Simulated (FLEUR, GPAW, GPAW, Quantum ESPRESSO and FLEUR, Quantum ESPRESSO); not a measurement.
# MnGa3As4 (GaAs16x211 Mn2 nn): one magnetic problem, 3 codes

Aim: run the same typed orders of MnGa3As4 (GaAs16x211 Mn2 nn) in GPAW, Quantum ESPRESSO and FLEUR, with one cell, functional, mesh and smearing, and see how far moments and energies hang on the program.

Main program and level: GPAW, Quantum ESPRESSO and FLEUR; PBE, collinear spins, no spin–orbit coupling, Fermi–Dirac smearing of 0.05 eV.

## (1) Starting point

Symmetry: P-4m2, No. 115, tetragonal system. The conventional cell has a = 3.997 Å, b = 3.997 Å, c = 11.306 Å, α = 90.00°, β = 90.00°, γ = 90.00°. Nearest to Mn lie 4 As at 2.45 Å. Nearest to As lie 2 Mn at 2.45 Å and 2 Ga at 2.45 Å. Nearest to Ga lie 4 As at 2.45 Å. Nearest to As lie 4 Ga at 2.45 Å. Nearest to Ga lie 4 As at 2.45 Å. substitutional dopants on the host's lattice, its constants typed without a cited source, atoms not relaxed. Farther neighbours are not listed.

The cell is a made-up one and need not be a known phase.

## (2) Parallel start in GPAW

Plane waves with the program's own PAW setups, which fix its choice of frozen core and projectors.

order1.py reads:

```python
import json
import numpy as np
from ase import Atoms
from ase.parallel import paropen, parprint
from gpaw import GPAW

atoms = Atoms(['Mn', 'As', 'Mn', 'As', 'Ga', 'As', 'Ga', 'As', 'Ga', 'As', 'Ga', 'As', 'Ga', 'As', 'Ga', 'As'],
    cell=[[11.306, 0.0, 0.0],
         [0.0, 5.653, 0.0],
         [0.0, 0.0, 5.653]],
    scaled_positions=[[0.0, 0.0, 0.0],
         [0.125, 0.25, 0.25],
         [0.0, 0.5, 0.5],
         [0.125, 0.75, 0.75],
         [0.25, 0.0, 0.5],
         [0.375, 0.25, 0.75],
         [0.25, 0.5, 0.0],
         [0.375, 0.75, 0.25],
         [0.5, 0.0, 0.0],
         [0.625, 0.25, 0.25],
         [0.5, 0.5, 0.5],
         [0.625, 0.75, 0.75],
         [0.75, 0.0, 0.5],
         [0.875, 0.25, 0.75],
         [0.75, 0.5, 0.0],
         [0.875, 0.75, 0.25]],
    pbc=True,
    magmoms=[4.5, 0.0, 4.5, 0.0, 0.0, 0.0, 0.0, 0.0, 0.0, 0.0, 0.0, 0.0, 0.0, 0.0, 0.0, 0.0])
atoms.calc = GPAW(mode={'name': 'pw', 'ecut': 450},
    xc='PBE',
    kpts={'size': (3, 5, 5), 'gamma': True},
    occupations={'name': 'fermi-dirac', 'width': 0.05},
    convergence={'density': 1e-05, 'energy': 1e-05},
    maxiter=200,
    mixer={'name': 'pulay', 'beta': 0.05, 'nmaxold': 6, 'weight': 50},
    symmetry={'tolerance': 1e-4},
    txt='order1.txt')
e = atoms.get_potential_energy(force_consistent=True)
res = {'free_energy': e, 'energy_sigma0': atoms.get_potential_energy(), 'fermi_energy': atoms.calc.get_fermi_level()}
res['moments'] = atoms.get_magnetic_moments().tolist()
res['total'] = atoms.get_magnetic_moment()
parprint('site moments (muB):', np.round(res['moments'], 3))
parprint(f"total moment: {res['total']:.3f} muB")
parprint(f'free energy: {e:.6f} eV')
atoms.calc.write('order1.gpw')
with paropen('results.json', 'w') as f:
    json.dump(res, f)
```

The run is started by

```console
> OMP_NUM_THREADS=1 mpirun -n 4 gpaw python order1.py > order1.log
```

Numbers of over 12 decimals in the logs are rounded to 6 here.

The program printed:

```text
site moments (muB): [ 3.609 -0.063  3.609 -0.063  0.031 -0.     0.031 -0.     0.006 -0.
  0.006 -0.     0.031 -0.063  0.031 -0.063]
total moment: 8.000 muB
free energy: -77.134016 eV

--- order1.txt ---
Input parameters:
  mode=PW(ecut=450),
  convergence={'density': 1e-05, 'energy': 1e-05},
  kpts=MonkhorstPack(size=(3, 5, 5), gamma=True),
  maxiter=200,
  mixer=Pulay(name='pulay', nmaxold=6, beta=0.05, weight=50, sigma=0.015, g_ss=None),
  occupations=Occupations(name='fermi-dirac', width=0.05),
  symmetry=Symmetry(tolerance=0.0001),
  xc=XC(name='PBE')

Diagonalizing LCAO Hamiltonian
Converting LCAO to pw mode
    .---------------------------.
   /|                           |
  / |  As            As         |
 *  |                           |
 |  |       As            As    |
 |Mn|            Ga             |
 |  |   Ga    As      Ga    As  |
 |  .---------------------------.
 | / As            As          /
 |/      Ga             Ga    /
 Mn------------Ga------------*

Atoms  # Å, Bohr magnetons
|    | symbol |        x |        y |        z |    initial magnetic moments |
|----|--------|----------|----------|----------|-----------------------------|
|  0 |     Mn | 0.000000 | 0.000000 | 0.000000 | ( 0.0000,  0.0000,  4.5000) |
|  1 |     As | 1.413250 | 1.413250 | 1.413250 | ( 0.0000,  0.0000,  0.0000) |
|  2 |     Mn | 0.000000 | 2.826500 | 2.826500 | ( 0.0000,  0.0000,  4.5000) |
|  3 |     As | 1.413250 | 4.239750 | 4.239750 | ( 0.0000,  0.0000,  0.0000) |
|  4 |     Ga | 2.826500 | 0.000000 | 2.826500 | ( 0.0000,  0.0000,  0.0000) |
[...]
Zero:              0.413619
  External:          0.000000
  Xc:              -99.366644
  Entropy:          -0.019615
  Spinorbit:         0.000000
  ----------------------------
  Free energy:     -77.134016
  Extrapolated:    -77.124209

dipole moment: (-50.694756, -55.990513, -55.990513)  # |e|*Ang

Total magnetic moment: (0.000000, 0.000000, 7.999882)

Local magnetic moments
|        x |        y |         z |
|----------|----------|-----------|
| 0.000000 | 0.000000 |  3.608774 |  # Mn   0
| 0.000000 | 0.000000 | -0.063189 |  # As   1
| 0.000000 | 0.000000 |  3.608774 |  # Mn   2
| 0.000000 | 0.000000 | -0.063189 |  # As   3
| 0.000000 | 0.000000 |  0.031104 |  # Ga   4
[...]
| 0.000000 | 0.000000 |  0.031104 |  # Ga  12
| 0.000000 | 0.000000 | -0.063189 |  # As  13
| 0.000000 | 0.000000 |  0.031104 |  # Ga  14
| 0.000000 | 0.000000 | -0.063189 |  # As  15

Fermi level: 4.857
Eigenvalues  # (at kpt = [0.000, 0.000, 0.000])
| band index |      eig [eV] | occ [0-1] |      eig [eV] | occ [0-1] |
|------------|---------------|-----------|---------------|-----------|
|          0 |       -76.432 |     1.000 |       -72.446 |     1.000 |
|        ... |               |           |               |           |
|         36 |         2.538 |     1.000 |         3.566 |     1.000 |
|         37 |         2.567 |     1.000 |         3.936 |     1.000 |
|         38 |         2.568 |     1.000 |         4.223 |     1.000 |
|         39 |         2.691 |     1.000 |         4.223 |     1.000 |
[...]
|         48 |         5.961 |     0.000 |         6.452 |     0.000 |
|         49 |         6.044 |     0.000 |         6.805 |     0.000 |
|         50 |         6.044 |     0.000 |         6.874 |     0.000 |
|        ... |               |           |               |           |
|         62 |         9.538 |     0.000 |         9.542 |     0.000 |

No gap
No difference between direct/indirect transitions

[key lines of the parts left out:]
Converged in 30 steps
```

Spin moment in the augmentation sphere by atom:

| atom | spin moment in the augmentation sphere (μB) |
| --- | --- |
| Mn1 | 3.61 |
| As2 | -0.06 |
| Mn3 | 3.61 |
| As4 | -0.06 |
| Ga5 | 0.03 |
| As6 | 0.00 |
| Ga7 | 0.03 |
| As8 | 0.00 |
| Ga9 | 0.01 |
| As10 | 0.00 |
| Ga11 | 0.01 |
| As12 | 0.00 |
| Ga13 | 0.03 |
| As14 | -0.06 |
| Ga15 | 0.03 |
| As16 | -0.06 |

The run ends ferromagnetic, with a net moment of 8.00 μB a cell.

## (3) Parallel start in Quantum ESPRESSO

Plane waves with published pseudopotentials, named in the input.

pw.in reads:

```
&CONTROL
  calculation = 'scf'
  prefix = 'pwscf'
  outdir = './tmp'
  pseudo_dir = './pseudo'
  disk_io = 'nowf'
/
&SYSTEM
  ibrav = 0
  celldm(1) = 8
  nat = 16
  ntyp = 3
  ecutwfc = 40
  ecutrho = 280
  nbnd = 118
  occupations = 'smearing'
  smearing = 'fd'
  degauss = 0.00367493
  nspin = 2
  starting_magnetization(1) = 0.3
  starting_magnetization(2) = 0
  starting_magnetization(3) = 0
/
&ELECTRONS
  conv_thr = 3.2d-08
  electron_maxstep = 150
  mixing_beta = 0.3
/
ATOMIC_SPECIES
Mn     54.9380 mn_pbe_v1.5.uspp.F.UPF
As     74.9216 as_pbe_v1.uspp.F.UPF
Ga     69.7230 ga_pbe_v1.4.uspp.F.UPF
CELL_PARAMETERS alat
   2.6706554456274    0.0000000000000    0.0000000000000
   0.0000000000000    1.3353277228137    0.0000000000000
   0.0000000000000    0.0000000000000    1.3353277228137
ATOMIC_POSITIONS crystal
Mn      0.0000000000    0.0000000000    0.0000000000
As      0.1250000000    0.2500000000    0.2500000000
Mn      0.0000000000    0.5000000000    0.5000000000
As      0.1250000000    0.7500000000    0.7500000000
Ga      0.2500000000    0.0000000000    0.5000000000
As      0.3750000000    0.2500000000    0.7500000000
Ga      0.2500000000    0.5000000000    0.0000000000
As      0.3750000000    0.7500000000    0.2500000000
Ga      0.5000000000    0.0000000000    0.0000000000
As      0.6250000000    0.2500000000    0.2500000000
Ga      0.5000000000    0.5000000000    0.5000000000
As      0.6250000000    0.7500000000    0.7500000000
Ga      0.7500000000    0.0000000000    0.5000000000
As      0.8750000000    0.2500000000    0.7500000000
Ga      0.7500000000    0.5000000000    0.0000000000
As      0.8750000000    0.7500000000    0.2500000000
K_POINTS automatic
3 5 5 0 0 0
```

The run is started by

```console
> OMP_NUM_THREADS=1 mpirun -n 4 pw.x -nk 4 -in pw.in > pw.out
```

The program printed:

```text
Program PWSCF v.7.5 starts
     [... lines left out ...]
     number of atoms/cell      =           16
     [... lines left out ...]
     number of electrons       =       184.00
     number of Kohn-Sham states=          118
     kinetic-energy cutoff     =      40.0000  Ry
     charge density cutoff     =     280.0000  Ry
     scf convergence threshold =      3.2E-08
     [... lines left out ...]
      8 Sym. Ops. (no inversion) found
     [... lines left out ...]
     number of k points=    12  Fermi-Dirac smearing, width (Ry)=  0.0037
     [... lines left out ...]
     iteration # 15     ecut=    40.00 Ry     beta= 0.30
     [... lines left out ...]
     Magnetic moment per site  (integrated on atomic sphere of radius R)
     atom   1 (R=0.239)  charge= 13.0626  magn=  3.5791
     atom   2 (R=0.239)  charge=  2.7334  magn= -0.0691
     atom   3 (R=0.239)  charge= 13.0626  magn=  3.5791
     atom   4 (R=0.239)  charge=  2.7334  magn= -0.0691
     atom   5 (R=0.239)  charge= 17.0459  magn=  0.0263
     atom   6 (R=0.239)  charge=  2.7255  magn= -0.0016
     atom   7 (R=0.239)  charge= 17.0459  magn=  0.0263
     atom   8 (R=0.239)  charge=  2.7255  magn= -0.0016
     atom   9 (R=0.239)  charge= 17.0496  magn=  0.0048
     atom  10 (R=0.239)  charge=  2.7255  magn= -0.0016
     atom  11 (R=0.239)  charge= 17.0496  magn=  0.0048
     atom  12 (R=0.239)  charge=  2.7255  magn= -0.0016
     atom  13 (R=0.239)  charge= 17.0459  magn=  0.0263
     atom  14 (R=0.239)  charge=  2.7334  magn= -0.0691
     atom  15 (R=0.239)  charge= 17.0459  magn=  0.0263
     atom  16 (R=0.239)  charge=  2.7334  magn= -0.0691
     [... lines left out ...]
     the Fermi energy is     7.2356 ev
!    total energy              =   -3236.87142179 Ry
     estimated scf accuracy    <       0.00000002 Ry
     smearing contrib. (-TS)   =      -0.00144495 Ry
     [... lines left out ...]
     total magnetization       =     8.00 Bohr mag/cell
     absolute magnetization    =     8.83 Bohr mag/cell
     convergence has been achieved in  15 iterations
   JOB DONE.
```

Elapsed: 8.9 min, on 4 MPI ranks of Intel Xeon at 2.70GHz, shared host; peak memory 1.9 GiB.

Spin moment in the atom's sphere by atom:

| atom | spin moment in the atom's sphere (μB) |
| --- | --- |
| Mn1 | 3.58 |
| As2 | -0.07 |
| Mn3 | 3.58 |
| As4 | -0.07 |
| Ga5 | 0.03 |
| As6 | 0.00 |
| Ga7 | 0.03 |
| As8 | 0.00 |
| Ga9 | 0.00 |
| As10 | 0.00 |
| Ga11 | 0.00 |
| As12 | 0.00 |
| Ga13 | 0.03 |
| As14 | -0.07 |
| Ga15 | 0.03 |
| As16 | -0.07 |

The run ends ferromagnetic, with a net moment of 8 μB a cell, as in GPAW.

[end of part 1 of 2]

[Logs and program files are shortened in this print: banners, set-up blocks, solver, clock and traceback lines can be left out without a mark of their own.]

[Logs are printed without paths, hosts, clocks, repeated set-up lines and the standing remarks that a program may print on its own settings, such as how far it seeks lower states.]

[Hosts, paths, dates, database ids (printed as entryN), source tags and the programs' standing remarks are cut or masked in the printed files.]

[Where a cell is said to come from a database of computed structures, the database is the Materials Project.]
